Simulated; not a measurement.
# Simulated STM of Co monolayer on Ta(100), started ferromagnetic, part 2 of 3

Wanted: filled- and empty-state images of Co monolayer on Ta(100), started ferromagnetic.

Plane-wave DFT, PBE, built-in PAW (the session's first sound run).

So far, work function, upper face (eV): step 2 (relaxing the slab) 4.36.

### Step 3. Band densities for the images

This step: plane-wave DFT, PBE, built-in PAW; Tersoff-Hamann images.

In the Tersoff-Hamann model the current follows the density of the states between the Fermi level and the bias, at the tip's place. That density is a faint tail, so the mesh is dense, empty bands are added and converged tightly, and narrow windows give the spectrum.

input.yaml reads:

```yaml
crystal:
  lattice:
    - [4.6810468915, 0.0, 0.0]
    - [0.0, 4.6810468915, 0.0]
    - [0.0, 0.0, 25.0179882353]
  atoms:
    - { symbol: Ta, position: [0.0, 0.5, 0.3397555359] }
    - { symbol: Ta, position: [0.5, 0.0, 0.3397555359] }
    - { symbol: Ta, position: [0.0, 0.0, 0.4059079373] }
    - { symbol: Ta, position: [0.5, 0.5, 0.4059079373] }
    - { symbol: Ta, position: [0.0, 0.5, 0.4709693081] }
    - { symbol: Ta, position: [0.5, 0.0, 0.4709693081] }
    - { symbol: Ta, position: [0.0, 0.0, 0.5374806537] }
    - { symbol: Ta, position: [0.5, 0.5, 0.5374806537] }
    - { symbol: Ta, position: [0.0, 0.5, 0.6058229046] }
    - { symbol: Ta, position: [0.5, 0.0, 0.6058229046] }
    - { symbol: Co, position: [0.0, 0.0, 0.6483361455], spin: 3.0 }
    - { symbol: Co, position: [0.5, 0.5, 0.6483361455], spin: 3.0 }
magnetization:
  spin_polarized: true
kpoints:
  mp_grid: { grid: [14, 14, 1] }
hamiltonian:
  xc: pbe
scf:
  occupations: { method: fermi_dirac, width: 0.05 }
  convergence: { dr2_threshold: 1.0e-09 }
  n_extra_bands: 25
efield:
  axis: 3
  dipole_correction: true
  ramp_position: 0.97
  ramp_width: 0.06
output:
  band_densities:
    - { e_range: [-0.1, 0] }
    - { e_range: [-0.5, 0] }
    - { e_range: [-1.0, 0] }
    - { e_range: [0, 0.1] }
    - { e_range: [0, 0.5] }
    - { e_range: [0, 1.0] }
    - { e_range: [-2.0, -1.8] }
    - { e_range: [-1.8, -1.6] }
    - { e_range: [-1.6, -1.4] }
    - { e_range: [-1.4, -1.2] }
    - { e_range: [-1.2, -1.0] }
    - { e_range: [-1.0, -0.8] }
    - { e_range: [-0.8, -0.6] }
    - { e_range: [-0.6, -0.4] }
    - { e_range: [-0.4, -0.2] }
    - { e_range: [-0.2, 0.0] }
    - { e_range: [0.0, 0.2] }
    - { e_range: [0.2, 0.4] }
    - { e_range: [0.4, 0.6] }
    - { e_range: [0.6, 0.8] }
    - { e_range: [0.8, 1.0] }
    - { e_range: [1.0, 1.2] }
    - { e_range: [1.2, 1.4] }
    - { e_range: [1.4, 1.6] }
    - { e_range: [1.6, 1.8] }
    - { e_range: [1.8, 2.0] }
  band_residual_tolerance: 0.0001
  dos: { projected: true, e_range: [-5, 4] }
  write_potential: true
  write_density: true
  volumetric_format: npy
```

On the command line:

```sh
> dft run input.yaml --threads 4 --pin off --max-ram 6144MiB --backend cpu --events-out ev --progress --plain --runs-dir out
```

Numbers of over 12 decimals in the logs are rounded to 6 here.

What it wrote:

```text
[...]
Crystal: 12 atoms, lattice volume = 548.199 Å³
Basis set: ecut = 420 eV, 10715 PW (Γ)
Bands: 107, of which v1, the nominal top of the filled ones, is band 82 counted from 1 (81 counted from 0)
Symmetry: 16 space group operations
k-points: 36 of 196
[...]
Starting moments: Σ|m| = 6 μB on 2 of 12 sites
[...]
SCF iter   1: F=—  HF=-109576.476287 eV  |F-HF|=—  |Δ(HF+E_count)|=         —  Δρ=5.58e-2 (↑5.58e-2 ↓4.56e-2)  dr2=1.26e2  dr2_m=1.06e1  M=2.055 μB ∫|m|=3.110 μB  β_m=0.46  ethr=3.10e-3  p=-0.000 e·Å  D=-6.62e-7 V/Å  ΔV_dip=0.00 eV  dr2_dipole=6.54e0  V_vac-E_F(+/−)=7.41/7.41 eV  ⟨swp⟩=9.1  Hψ=36429  notcnv=0  defer=84
[...]
SCF iter  20: F=-109568.482680 eV  HF=-109568.482680 eV  |F-HF|=1.16e-10  |Δ(HF+E_count)|=  2.91e-11  Δρ=7.01e-8 (↑5.98e-8 ↓7.01e-8)  dr2=1.75e-10  dr2_m=2.95e-13  M=0.000 μB ∫|m|=0.000 μB  ethr=1.00e-12  p=-0.038 e·Å  D=-1.25e-2 V/Å  ΔV_dip=0.31 eV  dr2_dipole=5.31e-11  V_vac-E_F(+/−)=4.32/4.01 eV  ⟨swp⟩=18.0  Hψ=34759  notcnv=0
SCF 1 converged in 20 iterations: F = -109568.482680 eV  dr2 = 1.75e-10
[...]
Starting moments: Σ|m| = 36 μB on 12 of 12 sites
SCF iter   1: F=—  HF=-109566.233617 eV  |F-HF|=—  |Δ(HF+E_count)|=         —  Δρ=1.10e-1 (↑8.24e-2 ↓1.10e-1)  dr2=1.96e2  dr2_m=3.89e1  M=8.164 μB ∫|m|=8.201 μB  β_m=0.30  ethr=3.10e-3  p=-0.000 e·Å  D=-6.62e-7 V/Å  ΔV_dip=0.00 eV  dr2_dipole=6.85e1  V_vac-E_F(+/−)=7.60/7.60 eV  ⟨swp⟩=8.2  Hψ=37068  notcnv=0
efield: sawtooth ramp at fractional position 0.9700 (kept from the solve that this one continues, or follows in the run), width 0.0600; the density the first Hamiltonian is built on has a dipole p = -0.000 e·Å; the dipole correction subtracts the counter field D = -6.62e-7 V/Å, which shifts the + side's vacuum level by +0.00 eV against the − side's; the planar-averaged density in the ramp window peaks in size at 6.6e-6 e/Å³
[...]
SCF iter   2: F=—  HF=-109564.076183 eV  |F-HF|=—  |Δ(HF+E_count)|=    2.16e0  Δρ=7.07e-2 (↑6.08e-2 ↓7.07e-2)  dr2=4.89e1  dr2_m=1.97e1  M=6.643 μB ∫|m|=6.700 μB  β_m=0.30  ethr=3.10e-3  p=-0.228 e·Å  D=-7.52e-2 V/Å  ΔV_dip=1.88 eV  dr2_dipole=1.43e1  V_vac-E_F(+/−)=6.55/4.67 eV  ⟨swp⟩=3.4  Hψ=14645  notcnv=2  defer=340  κ⁻¹=1.0e0(r=1)
[...]
SCF iter   8: F=—  HF=-109568.074807 eV  |F-HF|=—  |Δ(HF+E_count)|=   1.64e-1  Δρ=1.18e-2 (↑1.18e-2 ↓1.13e-2)  dr2=1.50e-1  dr2_m=6.70e-1  M=3.383 μB ∫|m|=3.680 μB  β_m=0.55  ethr=1.13e-4  p=-0.095 e·Å  D=-3.12e-2 V/Å  ΔV_dip=0.78 eV  dr2_dipole=8.17e-2  V_vac-E_F(+/−)=4.46/3.68 eV  ⟨swp⟩=2.7  Hψ=8361  notcnv=0  defer=342
[...]
spin-set hold released at iteration 8 (site moments contracting): the magnetisation degrees of freedom join the quasi-Newton model from the next iteration; the mixer history was flushed
SCF iter   9: F=—  HF=-109568.249487 eV  |F-HF|=—  |Δ(HF+E_count)|=   1.75e-1  Δρ=8.23e-3 (↑7.12e-3 ↓8.23e-3)  dr2=5.14e-2  dr2_m=2.93e-1  M=2.635 μB ∫|m|=3.053 μB  β_m=0.65  ethr=9.16e-5  p=-0.085 e·Å  D=-2.79e-2 V/Å  ΔV_dip=0.70 eV  dr2_dipole=9.09e-3  V_vac-E_F(+/−)=4.45/3.75 eV  ⟨swp⟩=1.5  Hψ=7932  notcnv=0  defer=336
[...]
SCF iter  26: F=-109568.482680 eV  HF=-109568.482680 eV  |F-HF|=1.46e-10  |Δ(HF+E_count)|=  4.66e-10  Δρ=6.49e-8 (↑5.32e-8 ↓6.49e-8)  dr2=5.23e-11  dr2_m=8.08e-12  M=0.000 μB ∫|m|=0.000 μB  ethr=1.00e-12  p=-0.038 e·Å  D=-1.25e-2 V/Å  ΔV_dip=0.31 eV  dr2_dipole=1.21e-13  V_vac-E_F(+/−)=4.32/4.01 eV  ⟨swp⟩=1.0  Hψ=16837  notcnv=0
SCF 2 converged in 26 iterations: F = -109568.482680 eV  dr2 = 5.23e-11
[...]
SCF converged after 20 iterations
Magnetization: 0.0000 μB (82.0000 up, 82.0000 down)
Absolute magnetization: 0.0000 μB (∫|ρ↑−ρ↓|, with the PAW one-centre terms)
[...]
Per-site moments (μB) at R_I (Å): [(-4.239589244101135e-7, 1.182449), (-4.239589244101135e-7, 1.182449), (2.1643437965105784e-7, 1.175985), (2.164343796510578e-7, 1.175985), (9.186927960850522e-8, 1.175985), (9.186927960850523e-8, 1.175985), (1.3161628316743655e-7, 1.144020), (1.316162831674366e-7, 1.144020), (-5.3565048125807917e-8, 1.060477), (-5.356504812580792e-8, 1.060477), (1.0301145477235748e-6, 1.060477), (1.0301145477235743e-6, 1.060477)]
Free energy (F): -109568.482680 eV
[...]
Internal energy: -109568.372560 eV  (E = F + TS)
E sigma→0 (E₀):  -109568.427620 eV
Entropy (-TS):   -0.110120 eV (-9.177 meV/atom)
Fermi energy:    4.460218 eV
Dipole field:    D = -0.012491 V/Å  (p = -0.037842 e·Å, saw-weighted, corrected)
Work function:   Φ+ = 4.3219 eV   Φ− = 4.0094 eV
[...]
--- Band table (eV; the first three rows and the last of 72) ---
  k-point 0 ↑: bands = [... 78 lower, 4.3349, 4.3349, 4.3762, 4.9500, 4.9500, 4.9768, 4.9768, 5.3188, ... 21 higher]
  k-point 1 ↑: bands = [... 78 lower, 4.2354, 4.3322, 4.3565, 4.8541, 4.8949, 4.9678, 4.9780, 5.3923, ... 21 higher]
  k-point 2 ↑: bands = [... 78 lower, 4.1484, 4.2729, 4.2798, 4.6805, 4.7066, 4.9280, 4.9701, 5.1635, ... 21 higher]
  k-point 35 ↓: bands = [... 78 lower, 4.4670, 4.4670, 4.5476, 4.5476, 4.7856, 4.7856, 4.8058, 4.8058, ... 21 higher]
--- Band densities, each state counted as filled ---
  window                                       electrons  max residual (eV)  cut levels
  e_range: [-0.1, 0]                 0.760204 + 0.760204             2.4e-6           0
  e_range: [-0.5, 0]                 3.892857 + 3.892857             2.8e-6           0
  e_range: [-1, 0]                   8.321429 + 8.321429             2.8e-6           0
  e_range: [0, 0.1]                  0.510204 + 0.510204             2.9e-6           0
  e_range: [0, 0.5]                  4.112245 + 4.112245             3.3e-5           0
  e_range: [0, 1]                    6.994898 + 6.994898             4.6e-5           0
  e_range: [-2, -1.8]                2.214286 + 2.214286             2.6e-6           0
  e_range: [-1.8, -1.6]              2.173469 + 2.173469             2.8e-6           0
  e_range: [-1.6, -1.4]              2.198980 + 2.198980             2.8e-6           0
  e_range: [-1.4, -1.2]              2.244898 + 2.244898             2.6e-6           0
  e_range: [-1.2, -1]                2.102041 + 2.102041             2.9e-6           0
  e_range: [-1, -0.8]                1.581633 + 1.581633             2.6e-6           0
  e_range: [-0.8, -0.6]              2.209184 + 2.209184             2.6e-6           0
  e_range: [-0.6, -0.4]              1.403061 + 1.403061             2.6e-6           0
  e_range: [-0.4, -0.2]              1.663265 + 1.663265             2.8e-6           0
  e_range: [-0.2, 0]                 1.464286 + 1.464286             2.6e-6           0
  e_range: [0, 0.2]                  1.306122 + 1.306122             9.8e-6           0
  e_range: [0.2, 0.4]                1.918367 + 1.918367             9.4e-6           0
  e_range: [0.4, 0.6]                1.571429 + 1.571429             4.5e-5           0
  e_range: [0.6, 0.8]                1.265306 + 1.265306             4.6e-5           0
  e_range: [0.8, 1]                  0.933673 + 0.933673             3.6e-5           0
  e_range: [1, 1.2]                  1.428571 + 1.428571             3.1e-5           0
  e_range: [1.2, 1.4]                0.780612 + 0.780612             2.5e-5           0
  e_range: [1.4, 1.6]                0.510204 + 0.510204             1.5e-5           0
  e_range: [1.6, 1.8]                0.908163 + 0.908163             3.4e-5           0
  e_range: [1.8, 2]                  1.188776 + 1.188776             3.5e-5           0
```

The job ended after 16 min (4 threads of Arm Neoverse N1, shared host; peak memory 4.4 GiB).

In the SCF lines HF is the Harris–Foulkes energy and dr2 the Hartree energy of the density residual, in eV; the loop may stop once dr2 is under the threshold and the program's other checks hold. Hψ counts applications of the Hamiltonian.

Numbers from this step:

```
energy at zero smearing        : -109568.4276 eV
work function, upper face      : 4.322 eV
work function, lower face      : 4.009 eV
dipole along the normal        : -0.03784 e·Å
decay constant at -0.1 V       : 1.089 Å⁻¹
decay constant at -0.5 V       : 1.051 Å⁻¹
decay constant at -1 V         : 1.065 Å⁻¹
decay constant at +0.1 V       : 1.048 Å⁻¹
decay constant at +0.5 V       : 1.089 Å⁻¹
decay constant at +1 V         : 1.100 Å⁻¹
step between the vacuum levels : 0.3125 eV
```

Tip height over the top atom over a1 and a2. Constant current at the density 1.928e-04 e/Å^3, sample bias +0.5 V.

Values in Å, 16 rows by 16 columns:
```
3.55 3.55 3.54 3.52 3.50 3.48 3.46 3.45 3.45 3.45 3.46 3.48 3.50 3.52 3.54 3.55
3.54 3.54 3.53 3.51 3.50 3.48 3.47 3.46 3.46 3.46 3.47 3.48 3.50 3.51 3.53 3.54
3.52 3.52 3.51 3.50 3.50 3.49 3.48 3.48 3.48 3.48 3.48 3.49 3.50 3.50 3.51 3.52
3.50 3.50 3.50 3.50 3.49 3.50 3.50 3.50 3.50 3.50 3.50 3.50 3.49 3.50 3.50 3.50
3.48 3.48 3.48 3.49 3.50 3.50 3.51 3.52 3.52 3.52 3.51 3.50 3.50 3.49 3.48 3.48
3.46 3.46 3.47 3.48 3.50 3.51 3.53 3.54 3.54 3.54 3.53 3.51 3.50 3.48 3.47 3.46
3.45 3.45 3.46 3.48 3.50 3.52 3.54 3.55 3.55 3.55 3.54 3.52 3.50 3.48 3.46 3.45
3.44 3.45 3.46 3.48 3.50 3.52 3.54 3.55 3.56 3.55 3.54 3.52 3.50 3.48 3.46 3.45
3.45 3.45 3.46 3.48 3.50 3.52 3.54 3.55 3.55 3.55 3.54 3.52 3.50 3.48 3.46 3.45
3.46 3.46 3.47 3.48 3.50 3.51 3.53 3.54 3.54 3.54 3.53 3.51 3.50 3.48 3.47 3.46
3.48 3.48 3.48 3.49 3.50 3.50 3.51 3.52 3.52 3.52 3.51 3.50 3.50 3.49 3.48 3.48
3.50 3.50 3.50 3.50 3.49 3.50 3.50 3.50 3.50 3.50 3.50 3.50 3.49 3.50 3.50 3.50
3.52 3.52 3.51 3.50 3.50 3.49 3.48 3.48 3.48 3.48 3.48 3.49 3.50 3.50 3.51 3.52
3.54 3.54 3.53 3.51 3.50 3.48 3.47 3.46 3.46 3.46 3.47 3.48 3.50 3.51 3.53 3.54
3.55 3.55 3.54 3.52 3.50 3.48 3.46 3.45 3.45 3.45 3.46 3.48 3.50 3.52 3.54 3.55
3.56 3.55 3.54 3.52 3.50 3.48 3.46 3.45 3.44 3.45 3.46 3.48 3.50 3.52 3.54 3.55
```
Columns: a1 from 0 to 0.938; rows upwards: a2 from 0 to 0.938.

Tip height over the top atom over a1 and a2. Constant current at the density 1.928e-04 e/Å^3, sample bias +0.5 V, tip polarisation 0.4 along the up spin.

Values in Å, 16 rows by 16 columns:
```
3.55 3.55 3.54 3.52 3.50 3.48 3.46 3.45 3.45 3.45 3.46 3.48 3.50 3.52 3.54 3.55
3.54 3.54 3.53 3.51 3.50 3.48 3.47 3.46 3.46 3.46 3.47 3.48 3.50 3.51 3.53 3.54
3.52 3.52 3.51 3.50 3.50 3.49 3.48 3.48 3.48 3.48 3.48 3.49 3.50 3.50 3.51 3.52
3.50 3.50 3.50 3.50 3.49 3.50 3.50 3.50 3.50 3.50 3.50 3.50 3.49 3.50 3.50 3.50
3.48 3.48 3.48 3.49 3.50 3.50 3.51 3.52 3.52 3.52 3.51 3.50 3.50 3.49 3.48 3.48
3.46 3.46 3.47 3.48 3.50 3.51 3.53 3.54 3.54 3.54 3.53 3.51 3.50 3.48 3.47 3.46
3.45 3.45 3.46 3.48 3.50 3.52 3.54 3.55 3.55 3.55 3.54 3.52 3.50 3.48 3.46 3.45
3.44 3.45 3.46 3.48 3.50 3.52 3.54 3.55 3.56 3.55 3.54 3.52 3.50 3.48 3.46 3.45
3.45 3.45 3.46 3.48 3.50 3.52 3.54 3.55 3.55 3.55 3.54 3.52 3.50 3.48 3.46 3.45
3.46 3.46 3.47 3.48 3.50 3.51 3.53 3.54 3.54 3.54 3.53 3.51 3.50 3.48 3.47 3.46
3.48 3.48 3.48 3.49 3.50 3.50 3.51 3.52 3.52 3.52 3.51 3.50 3.50 3.49 3.48 3.48
3.50 3.50 3.50 3.50 3.49 3.50 3.50 3.50 3.50 3.50 3.50 3.50 3.49 3.50 3.50 3.50
3.52 3.52 3.51 3.50 3.50 3.49 3.48 3.48 3.48 3.48 3.48 3.49 3.50 3.50 3.51 3.52
3.54 3.54 3.53 3.51 3.50 3.48 3.47 3.46 3.46 3.46 3.47 3.48 3.50 3.51 3.53 3.54
3.55 3.55 3.54 3.52 3.50 3.48 3.46 3.45 3.45 3.45 3.46 3.48 3.50 3.52 3.54 3.55
3.56 3.55 3.54 3.52 3.50 3.48 3.46 3.45 3.44 3.45 3.46 3.48 3.50 3.52 3.54 3.55
```
Columns: a1 from 0 to 0.938; rows upwards: a2 from 0 to 0.938.

Tip height over the top atom over a1 and a2. Constant current at the density 2.793e-04 e/Å^3, sample bias +1 V, tip polarisation 0.4 along the up spin.

Ten even steps from '_' (3.40 Å) to '@' (3.58 Å):
```
@@@@%%##++--..______..--++##%%@@
%%%%##**++--::......::--++**##%%
####****++==----------==++****##
++++++++++++++++++++++++++++++++
------==++****######****++==----
....::--++**##%%%%%%##**++--::..
____..--++##%%@@@@@@%%##++--..__
____..--++##%%@@@@@@%%##++--..__
____..--++##%%@@@@@@%%##++--..__
....::--++**##%%%%%%##**++--::..
------==++****######****++==----
++++++++++++++++++++++++++++++++
####****++==----------==++****##
%%%%##**++--::......::--++**##%%
@@@@%%##++--..______..--++##%%@@
@@@@%%##++--..______..--++##%%@@
```
Columns: a1 from 0 to 0.938; rows upwards: a2 from 0 to 0.938.

Tip height over the top atom over a1 and a2. Constant current at the density 1.233e-04 e/Å^3, sample bias -1 V.

Values in Å, 16 rows by 16 columns:
```
3.532 3.530 3.523 3.513 3.500 3.486 3.475 3.468 3.465 3.468 3.475 3.486 3.500 3.513 3.523 3.530
3.525 3.523 3.518 3.509 3.499 3.489 3.481 3.475 3.473 3.475 3.481 3.489 3.499 3.509 3.518 3.523
3.514 3.513 3.509 3.504 3.499 3.493 3.489 3.486 3.485 3.486 3.489 3.493 3.499 3.504 3.509 3.513
3.500 3.500 3.499 3.499 3.499 3.499 3.499 3.500 3.500 3.500 3.499 3.499 3.499 3.499 3.499 3.500
3.485 3.486 3.489 3.493 3.499 3.504 3.509 3.513 3.514 3.513 3.509 3.504 3.499 3.493 3.489 3.486
3.473 3.475 3.481 3.489 3.499 3.509 3.518 3.523 3.525 3.523 3.518 3.509 3.499 3.489 3.481 3.475
3.465 3.468 3.475 3.486 3.500 3.513 3.523 3.530 3.532 3.530 3.523 3.513 3.500 3.486 3.475 3.468
3.463 3.465 3.473 3.485 3.500 3.514 3.525 3.532 3.534 3.532 3.525 3.514 3.500 3.485 3.473 3.465
3.465 3.468 3.475 3.486 3.500 3.513 3.523 3.530 3.532 3.530 3.523 3.513 3.500 3.486 3.475 3.468
3.473 3.475 3.481 3.489 3.499 3.509 3.518 3.523 3.525 3.523 3.518 3.509 3.499 3.489 3.481 3.475
3.485 3.486 3.489 3.493 3.499 3.504 3.509 3.513 3.514 3.513 3.509 3.504 3.499 3.493 3.489 3.486
3.500 3.500 3.499 3.499 3.499 3.499 3.499 3.500 3.500 3.500 3.499 3.499 3.499 3.499 3.499 3.500
3.514 3.513 3.509 3.504 3.499 3.493 3.489 3.486 3.485 3.486 3.489 3.493 3.499 3.504 3.509 3.513
3.525 3.523 3.518 3.509 3.499 3.489 3.481 3.475 3.473 3.475 3.481 3.489 3.499 3.509 3.518 3.523
3.532 3.530 3.523 3.513 3.500 3.486 3.475 3.468 3.465 3.468 3.475 3.486 3.500 3.513 3.523 3.530
3.534 3.532 3.525 3.514 3.500 3.485 3.473 3.465 3.463 3.465 3.473 3.485 3.500 3.514 3.525 3.532
```
Columns: a1 from 0 to 0.938; rows upwards: a2 from 0 to 0.938.

Density over a1 and a2. Constant height 3.5 Å over the top atom, sample bias -1 V.

Values in units of 1e-4 e/Å³, 16 rows by 16 columns:
```
1.3 1.3 1.3 1.3 1.2 1.2 1.2 1.2 1.1 1.2 1.2 1.2 1.2 1.3 1.3 1.3
1.3 1.3 1.3 1.3 1.2 1.2 1.2 1.2 1.2 1.2 1.2 1.2 1.2 1.3 1.3 1.3
1.3 1.3 1.3 1.2 1.2 1.2 1.2 1.2 1.2 1.2 1.2 1.2 1.2 1.2 1.3 1.3
1.2 1.2 1.2 1.2 1.2 1.2 1.2 1.2 1.2 1.2 1.2 1.2 1.2 1.2 1.2 1.2
1.2 1.2 1.2 1.2 1.2 1.2 1.3 1.3 1.3 1.3 1.3 1.2 1.2 1.2 1.2 1.2
1.2 1.2 1.2 1.2 1.2 1.3 1.3 1.3 1.3 1.3 1.3 1.3 1.2 1.2 1.2 1.2
1.1 1.2 1.2 1.2 1.2 1.3 1.3 1.3 1.3 1.3 1.3 1.3 1.2 1.2 1.2 1.2
1.1 1.1 1.2 1.2 1.2 1.3 1.3 1.3 1.3 1.3 1.3 1.3 1.2 1.2 1.2 1.1
1.1 1.2 1.2 1.2 1.2 1.3 1.3 1.3 1.3 1.3 1.3 1.3 1.2 1.2 1.2 1.2
1.2 1.2 1.2 1.2 1.2 1.3 1.3 1.3 1.3 1.3 1.3 1.3 1.2 1.2 1.2 1.2
1.2 1.2 1.2 1.2 1.2 1.2 1.3 1.3 1.3 1.3 1.3 1.2 1.2 1.2 1.2 1.2
1.2 1.2 1.2 1.2 1.2 1.2 1.2 1.2 1.2 1.2 1.2 1.2 1.2 1.2 1.2 1.2
1.3 1.3 1.3 1.2 1.2 1.2 1.2 1.2 1.2 1.2 1.2 1.2 1.2 1.2 1.3 1.3
1.3 1.3 1.3 1.3 1.2 1.2 1.2 1.2 1.2 1.2 1.2 1.2 1.2 1.3 1.3 1.3
1.3 1.3 1.3 1.3 1.2 1.2 1.2 1.2 1.1 1.2 1.2 1.2 1.2 1.3 1.3 1.3
1.3 1.3 1.3 1.3 1.2 1.2 1.2 1.1 1.1 1.1 1.2 1.2 1.2 1.3 1.3 1.3
```
Columns: a1 from 0 to 0.938; rows upwards: a2 from 0 to 0.938.

The local density of states 4 A over the top atom by energy, zero at the Fermi level; values in e/(Å³ eV):

```tsv
energy (eV)	mean over the cell	over the first top atom	over the second top atom	over Co (atom 11)	over Ta (atom 9)
-1.90	3.3e-6	1.7e-6	1.7e-6	1.7e-6	4.8e-6
-1.70	2.2e-6	9.6e-7	9.6e-7	9.6e-7	3.5e-6
-1.50	1.7e-5	1.6e-5	1.6e-5	1.6e-5	1.8e-5
-1.30	2.0e-5	2.0e-5	2.0e-5	2.0e-5	2.0e-5
-1.10	1.1e-5	1.2e-5	1.2e-5	1.2e-5	1.0e-5
-0.90	2.5e-6	1.9e-6	1.9e-6	1.9e-6	2.8e-6
-0.70	5.0e-6	3.9e-6	3.9e-6	3.9e-6	5.7e-6
-0.50	2.9e-5	3.2e-5	3.2e-5	3.2e-5	2.7e-5
-0.30	7.8e-5	8.2e-5	8.2e-5	8.2e-5	7.5e-5
-0.10	9.9e-5	1.0e-4	1.0e-4	1.0e-4	9.5e-5
-0.05	5.6e-5	5.6e-5	5.6e-5	5.6e-5	5.6e-5
0.05	1.3e-4	1.3e-4	1.3e-4	1.3e-4	1.2e-4
0.10	1.5e-4	1.6e-4	1.6e-4	1.6e-4	1.4e-4
0.30	1.2e-4	1.3e-4	1.3e-4	1.3e-4	1.1e-4
0.50	9.6e-5	1.1e-4	1.1e-4	1.1e-4	8.6e-5
0.70	6.1e-5	8.1e-5	8.1e-5	8.1e-5	4.4e-5
0.90	4.1e-5	5.5e-5	5.5e-5	5.5e-5	2.5e-5
1.10	6.6e-5	8.8e-5	8.8e-5	8.8e-5	4.3e-5
1.30	1.2e-5	1.1e-5	1.1e-5	1.1e-5	1.3e-5
1.50	2.6e-5	2.2e-5	2.2e-5	2.2e-5	3.0e-5
1.70	2.5e-5	3.0e-5	3.0e-5	3.0e-5	2.1e-5
1.90	1.6e-5	1.4e-5	1.4e-5	1.4e-5	2.0e-5
```

[end of part 2 of 3]

[Logs are printed without paths, hosts, clocks, repeated set-up lines and the standing remarks that a program may print on its own settings, such as how far it seeks lower states.]

[Hosts, paths, dates, database ids (printed as entryN), source tags and the programs' standing remarks are cut or masked in the printed files.]
